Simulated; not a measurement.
Entries from a set of simulations; values are calculated unless marked as measured. Some values are withheld and marked by numbers in brackets.

### Au wire along [111], 19 atoms a period: bands along the axis

The cell holds 19 atoms: 19 Au. Cell: a = 12.683 Å, b = 13.593 Å, c = 6.884 Å, α = 90.0°, β = 90.0°, γ = 90.0°. Vacuum lies along a and b. The structure's axis is c.

- method: DFT PBE, plane waves, PAW; relaxation of a wire's period; PAW set soft_1 (and 1 further level or step)
- program: unnamed code
- settings of one run: cutoff 420 eV, 1×1×12 k-mesh, Fermi-Dirac occupations, smearing width 0.05 eV, PAW set soft 1
- cost: 2 runs, 4.7 min in all on 4 threads of Intel Xeon Platinum 8488C (Sapphire Rapids), shared host (the runs of this entry)
- notes: Values taken over the cell’s volume include its vacuum. Spin-orbit coupling is left out.
- cell length, PBE: 6.884 Å
- ballistic conductance by band crossings, a lower bound, PBE: [1]

Q: Give the missing entries.

[1] ballistic conductance by band crossings, a lower bound, PBE (Au wire along [111], 19 atoms a period): 6 G₀. Under PBE the cell's length is 6.88 Å, and the bands cross the Fermi level 6 times between Γ and Z, which gives a perfect wire at least 6 G₀ (opposite crossings within one step of the path cancel in such a count).

[Hosts, paths, dates, database ids (printed as entryN), source tags and the programs' standing remarks are cut or masked in the printed files.]
